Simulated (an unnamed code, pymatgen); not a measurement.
## An unknown phase: cell and symmetry from its lines

A single-phase powder gives the lines below with neutrons of λ = 1.594 Å (absorption by Ir left out). It contains Ir, Os and Sn.

Calculated pattern (pymatgen): kinematic powder neutron diffraction, constant wavelength, bound coherent scattering lengths of natural elements, Lorentz factor 1/(sin² θ cos θ), nuclear scattering alone, no thermal factor. Listed are lines of intensity 1 or more between 5° and 90°.

```tsv
2θ (°)	d (Å)	I
23.851	3.8569	7.1
32.744	2.8275	2.6
40.914	2.2804	100.0
41.944	2.2268	95.8
48.822	1.9285	1.9
54.205	1.7494	6.5
60.034	1.5932	52.8
66.285	1.4578	2.4
68.630	1.4138	14.6
73.800	1.3274	2.1
75.919	1.2957	76.7
76.621	1.2856	38.0
83.789	1.1935	69.0
85.843	1.1703	3.6
88.695	1.1402	1.7
```

**Task.** Index the lines, give the cell and say what the absences tell of the space group.

A cell with hexagonal axes accounts for every line: 1/d² = 4(h² + hk + k²)/(3a²) + l²/c². Least squares over the listed lines gives 4/(3a²) = 0.067223 and 1/c² = 0.125079 Å⁻².

```
2θ (°)  1/d² obs  hkl  1/d² calc
23.851   0.06722  100    0.06722
32.744   0.12508  001    0.12508
40.914   0.19230  101    0.19230
41.944   0.20167  110    0.20167
48.822   0.26889  200    0.26889
54.205   0.32675  111    0.32675
60.034   0.39398  201    0.39397
66.285   0.47056  210    0.47056
68.630   0.50032  002    0.50032
73.800   0.56754  102    0.56754
75.919   0.59564  211    0.59564
76.621   0.60500  300    0.60501
83.789   0.70198  112    0.70199
85.843   0.73008  301    0.73008
88.695   0.76922  202    0.76921
```

Cell: a = 4.4536 Å, c = 2.8275 Å; volume 48.6 Å³.

In the true structure no condition holds for general hkl: the lattice is primitive. The space group sets no further condition on zones or rows. Absences alone leave P3, P-3, P312, P321, P3m1, P31m, P-31m, P-3m1, P6, P-6, P6/m, P622, P6mm, P-6m2, P-62m and P6/mmm; intensities must choose among them.

The lines alone don't give the cell's content. In the model, 1 formula unit of SnIrOs fills the cell, 16.2 Å³ a site, density 17.13 g/cm³.

The structure behind the pattern is SnIrOs in P-6m2 (no. 187):

```csv
site,atom,x,y,z
1e,Ir,2/3,1/3,0
1b,Os,0,0,1/2
1d,Sn,1/3,2/3,1/2
```

A made-up structure: cell and coordinates come from a PBEsol relaxation of a made-up starting structure.

What the underlying runs cost (SnIrOs), all on 4 threads of Arm Neoverse V2, shared host:

| program | run | level | atoms | k-mesh | cutoff | wall time |
| --- | --- | --- | --- | --- | --- | --- |
| pymatgen | neutron powder pattern | – | – | – | – | 1.2 s |
| unnamed code | cell relaxation | PBEsol | 3 | 8×8×7 | 420 eV | 17 s |

[Logs are printed without paths, hosts, clocks, repeated set-up lines and the standing remarks that a program may print on its own settings, such as how far it seeks lower states.]

[A formula made up here can match a known compound.]
